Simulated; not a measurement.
(4,2) C nanotube: electronic bands.

Method: DFT PBE, plane waves, PAW; relaxation at a fixed period. Run with stretch 0.94, cutoff 420 eV, 1×1×6 k-mesh, Fermi-Dirac occupations, smearing width 0.05 eV, PAW set soft 2. Values taken over the cell's volume include its vacuum. The program's warnings: stress SCF threshold loose.

Electronic bands along the path, in eV, zero at the Fermi level; v1 is the highest filled band, c1 the lowest empty one:

```csv
point,v4,v3,v2,v1,c1,c2,c3,c4
Γ,-0.52,-0.52,-0.22,-0.22,1.17,1.18,1.30,1.30
halfway,-1.06,-0.67,-0.46,-0.32,0.57,1.09,1.89,1.96
Z,-0.89,-0.89,-0.78,-0.78,0.16,1.65,1.65,2.14
```

Describe the result.

On this path the gap is indirect, 0.36 eV, with the valence top between Γ and Z and the conduction bottom at Z. The least direct gap is 0.83 eV. The 224 valence electrons fill 112 bands exactly, which allows a gap.

The run (relaxation of atoms and bands, PBE, C, 56 atoms, k-mesh 1×1×6, cutoff 420 eV) took 3.7 min on 4 threads of Intel Xeon Platinum 8488C (Sapphire Rapids), shared host.

[Logs are printed without paths, hosts, clocks, repeated set-up lines and the standing remarks that a program may print on its own settings, such as how far it seeks lower states.]

[Hosts, paths, dates, database ids (printed as entryN), source tags and the programs' standing remarks are cut or masked in the printed files.]
